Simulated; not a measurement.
# Ba2SiGe (Ge on 50 % of the Si sites, one arrangement): unfolded bands, part 3 of 4

Wanted: the spectral function A(k,E) of Ba2SiGe (Ge on 50 % of the Si sites, one arrangement) along the parent's path. Spin–orbit coupling is left out of the bands unless a step names it.

DFT, PBE, plane-wave PAW, default files, scalar-relativistic.

So far: The structure; Relaxing the atoms; Effective bands.

The structure was built from a prototype and need not be the compound's stable phase.

## Step 3: Effective bands (continued)

Maxima picked by a test of local sharpness, so broad peaks and shoulders can be missing; peaks within 0.45 eV of a curve's cut are left out. Valence peaks, by row:

```
photon energy (eV)  binding energy (eV)  height (% of the maximum within 13 eV)  main shell  its share (%)
              21.2                 8.35                                   5.805       Ge 4p          39.48
              21.2                  5.3                                   10.62       Ge 4p          45.21
              21.2                    2                                   68.73       Ge 4p          58.15
              21.2                 0.95                                     100      Ba 5d*          48.75
              40.8                   24                                   33.15       Ge 3d          98.94
              40.8                13.35                                   132.8       Ba 5p          99.11
              40.8                  5.3                                   6.349       Si 3s          61.98
              40.8                 2.15                                   14.26       Si 3p          52.02
              40.8                    1                                   17.85       Si 3p          38.48
              1487                   28                                    35.5       Ba 5s          89.75
              1487                   24                                     122       Ge 3d          98.87
              1487                13.35                                   132.8       Ba 5p          98.72
              1487                  8.9                                   9.349       Ge 4s          53.95
              1487                  5.3                                   6.923       Si 3s          50.04
              1487                 2.15                                   10.24       Ge 4p          56.58
              1487                 1.05                                   12.11       Ge 4p          52.67
              2984                28.05                                   36.87       Ba 5s          96.45
              2984                   24                                   39.56       Ge 3d          96.18
              2984                13.35                                   132.8       Ba 5p          99.12
              2984                 8.95                                   8.603       Ge 4s          59.72
              2984                  5.3                                   5.607       Si 3s          45.81
              2984                  2.2                                   6.928       Ge 4p          56.76
              2984                  1.1                                   8.034       Ge 4p          54.45
              5950                28.05                                   45.84       Ba 5s          98.69
              5950                   24                                   13.87       Ge 3d          86.67
              5950                13.35                                   132.8       Ba 5p          99.24
              5950                 8.95                                    8.68       Ge 4s           64.6
              5950                 5.25                                   5.003       Si 3s          40.03
              5950                 2.25                                   5.083       Ge 4p          50.67
              5950                  1.1                                   5.611       Ge 4p          51.58
```

The intensity has structure finer than the step of the table below, so its rows give means over 1 eV, whole bins alone (the curve runs from -29.9 to 1.38 eV). Peaks (eV: height): Si K-beta -2.2: 99.9, -1.1: 95.2; Si K-beta, E along x -0.9: 147; Si K-beta, E along y -2.3: 102, -1.1: 123; Si K-beta, E along z -6.8: 21.1, -2.3: 97.8; Si L2,3 -8.3: 60.4, -5.3: 99.2.

Shapes are the site's partial DOS without matrix elements, which overweights lines from ligand s bands. The intensity by emission energy less the core level's binding energy, zero at the Fermi level; means over each step; 7 of 10 lines; values in % of the unpolarised maximum:

```
emission energy less the core level's binding energy (eV)  Si K-beta  Si K-beta, E along x  Si K-beta, E along y  Si K-beta, E along z  Si L2,3  Ge K-beta valence  Ge K-beta valence, E along x
                                                      -29      0.813                  1.10                 0.717                 0.626   0.0717               1.42                          1.85
                                                      -28       1.39                  1.85                  1.24                  1.07    0.119               1.76                          2.28
                                                      -27      0.762                 0.992                 0.696                 0.597   0.0751               1.42                          1.81
                                                      -26      0.345                 0.435                 0.319                 0.282   0.0593              0.982                          1.22
                                                      -25      0.226                 0.265                 0.213                 0.200   0.0673              0.765                         0.918
                                                      -24      0.196                 0.208                 0.188                 0.192   0.0907              0.681                         0.791
                                                      -23      0.166                 0.178                 0.159                 0.159   0.0796              0.655                         0.750
                                                      -22      0.155                 0.169                 0.150                 0.146   0.0818              0.670                         0.760
                                                      -21      0.162                 0.174                 0.157                 0.153   0.0934              0.721                         0.811
                                                      -20      0.179                 0.192                 0.174                 0.172    0.111              0.807                         0.902
                                                      -19      0.210                 0.225                 0.203                 0.202    0.136              0.939                          1.05
                                                      -18      0.261                 0.280                 0.250                 0.251    0.173               1.14                          1.27
                                                      -17      0.353                 0.386                 0.334                 0.337    0.235               1.47                          1.65
                                                      -16      0.556                 0.631                 0.516                 0.519    0.362               2.09                          2.38
                                                      -15       1.23                  1.49                  1.11                  1.09    0.810               3.39                          3.95
                                                      -14       4.20                  5.31                  3.68                  3.60     4.10               5.50                          6.45
                                                      -13       4.22                  4.83                  3.91                  3.92     2.79               5.77                          6.43
                                                      -12       1.47                  1.45                  1.43                  1.53     1.19               4.41                          4.39
                                                      -11       1.12                 0.808                  1.17                  1.39     1.82               4.19                          3.47
                                                      -10       1.92                 0.703                  2.35                  2.69     7.27               5.44                          3.44
                                                       -9       5.01                 0.770                  6.12                  8.13     41.1               8.01                          3.93
                                                       -8       6.83                 0.958                  4.74                  14.8     48.0               10.4                          4.91
                                                       -7       7.98                  1.28                  3.13                  19.5     33.7               12.3                          6.60
                                                       -6       7.60                  1.89                  7.54                  13.4     28.1               15.6                          9.60
                                                       -5       8.95                  3.30                  15.2                  8.34     57.3               21.1                          15.5
                                                       -4       10.1                  7.35                  12.6                  10.2     4.01               32.6                          29.3
                                                       -3       49.5                  37.6                  58.1                  52.9     4.95               64.0                          63.9
                                                       -2       92.1                   114                  87.3                  74.6     8.44               94.9                           119
                                                       -1       84.4                   138                  94.5                  20.8     7.51               91.1                           143
                                                        0       28.8                  61.0                  19.6                  5.20     1.76               52.6                          90.7
```

Sums over each group's atoms; left-over states aren't shared out by site. Site centres, by row:

```
group  element  shell  occupied states  centre of occupied part (eV)  centre up to the window's top (eV)
  Ba1       Ba     5s            3.818                        -28.01                              -28.01
  Ba1       Ba     6s            1.125                        -6.142                              -2.367
  Ba1       Ba     5p            11.52                        -13.36                              -13.36
  Ba1       Ba     6p           0.3905                        -4.833                              -4.102
  Ba2       Ba     5s            3.819                        -28.07                              -28.07
  Ba2       Ba     6s            1.121                        -6.153                              -2.371
  Ba2       Ba     5p            11.53                        -13.41                              -13.41
  Ba2       Ba     6p           0.3766                        -4.854                              -4.101
  Ba3       Ba     5s             3.82                        -28.05                              -28.05
  Ba3       Ba     6s            1.126                        -6.106                              -2.324
  Ba3       Ba     5p            11.53                        -13.39                              -13.39
  Ba3       Ba     6p           0.3775                        -4.819                              -4.085
  Ba4       Ba     5s            3.816                        -28.04                              -28.04
  Ba4       Ba     6s            1.119                        -6.186                              -2.401
  Ba4       Ba     5p            11.52                        -13.38                              -13.38
  Ba4       Ba     6p           0.3891                        -4.868                              -4.119
  Si9       Si     3s            3.041                        -6.837                              -5.716
  Si9       Si     3p            7.098                        -2.998                              -2.065
 Ge10       Ge     4s            3.239                        -7.566                              -6.474
 Ge10       Ge     4p            7.059                        -2.981                              -1.983
 Ge10       Ge     3d               20                        -23.98                              -23.97
 Si11       Si     3s            3.039                        -6.837                              -5.709
 Si11       Si     3p            7.093                        -2.994                              -2.061
 Ge12       Ge     4s            3.241                        -7.567                              -6.479
 Ge12       Ge     4p            7.063                        -2.986                              -1.988
 Ge12       Ge     3d               20                        -23.98                              -23.97
```

The spectra weight each projected shell by its atomic cross section (Dirac–Hartree–Slater) and angular factor, for unpolarised light with the analyser at 60° from the beam. Broadening, on top of any smearing of the DOS itself: a Gaussian of 0.6 eV and a Lorentzian of 0.05 eV plus 0.05 times the binding energy (full widths), Fermi edge at 300 K. Curves are cut 10 eV under the photon energy, above any shell that the free atom's threshold puts out of reach, or at the lower edge of the window: 11.2 eV at 21.2 eV, 29.9 eV at 40.8 eV, 29.9 eV at 1486.7 eV, 29.9 eV at 2984.3 eV and 29.9 eV at 5950 eV. A star in tables and legends marks shells that hold the states left over by the projection (2.4 % of the filled ones), a stand-in for orbitals that the files don't project on. Dipole terms alone, which is rough above 3 keV; no background, satellites or final-state effects.

How the area divides among the shells (%):

```
 shell  21.2 eV  40.8 eV  1486.7 eV  2984.3 eV  5950 eV
 Ba 5s      0.0      1.5       11.4       18.1     25.4
 Ba 5p      0.0     61.4       36.6       52.2     57.7
 Si 3s      3.6      3.7        1.9        2.0      1.8
 Si 3p      8.9      5.8        0.7        0.4      0.2
 Ge 4s      0.1      1.6        2.9        4.1      5.0
 Ge 4p     46.5      2.7        3.0        2.9      2.1
 Ge 3d      0.0     19.1       42.1       18.8      6.6
Ba 5d*     40.0      3.9        1.0        0.8      0.5
```

States with weight above 0.08 nearest the zero at Γ of the zone, within the window kept, -9.0 to 3.3 eV (levels that the program groups as degenerate share a row):

```
E (eV)  weight, total
 -1.85           0.97
 -1.60           0.97
 -1.54           0.99
 -0.62           0.97
  1.15           0.99
  1.37           0.99
  1.74           0.95
  2.37           0.99
  3.08           0.98
  3.23           0.99
```

States with weight above 0.08 nearest the zero at Y of the zone, within the window kept, -9.0 to 3.3 eV (levels that the program groups as degenerate share a row):

```
E (eV)  weight, total
 -1.73           0.97
 -1.73           0.98
 -1.20           0.98
 -0.48           0.94
 -0.14           0.99
  1.58           0.99
  1.60           0.98
  1.99           0.92
  2.66           0.98
  3.03           0.98
```

States with weight above 0.08 nearest the zero at C0 of the zone, within the window kept, -9.0 to 3.3 eV (levels that the program groups as degenerate share a row):

```
E (eV)  weight, total
 -2.03           0.89
 -1.18           0.10
 -1.16           0.71
 -1.04           0.21
 -1.03           0.17
 -0.98           0.72
  0.69           0.83
  0.93           0.98
  1.67           0.90
  1.96           0.97
```

States with weight above 0.08 nearest the zero at Σ0 of the zone, within the window kept, -9.0 to 3.3 eV (levels that the program groups as degenerate share a row):

```
E (eV)  weight, total
 -2.03           0.89
 -1.18           0.10
 -1.16           0.71
 -1.04           0.21
 -1.03           0.17
 -0.98           0.72
  0.69           0.83
  0.93           0.98
  1.67           0.90
  1.96           0.97
```

The largest force component on a free atom is 0.021 eV/Å, so the atoms are at rest for these settings too. At the Fermi level the DOS is 4.63 states/eV a cell.

Measured cost: 42 s on 8 threads of AMD EPYC 7B13 (Zen 3), shared host (SCF, states at listed k-points, fields at the nuclei and DOS, PBE, Ba2SiGe, 16 atoms, k-mesh 6×4×4, cutoff 420 eV).

(Part 3 of 4 ends here.)

[Logs are printed without paths, hosts, clocks, repeated set-up lines and the standing remarks that a program may print on its own settings, such as how far it seeks lower states.]

[Hosts, paths, dates, database ids (printed as entryN), source tags and the programs' standing remarks are cut or masked in the printed files.]

[Maps of the electrostatic potential energy from the program leave out the sawtooth potential of an applied field or a dipole correction, so their vacuum need not be flat; work functions include it.]
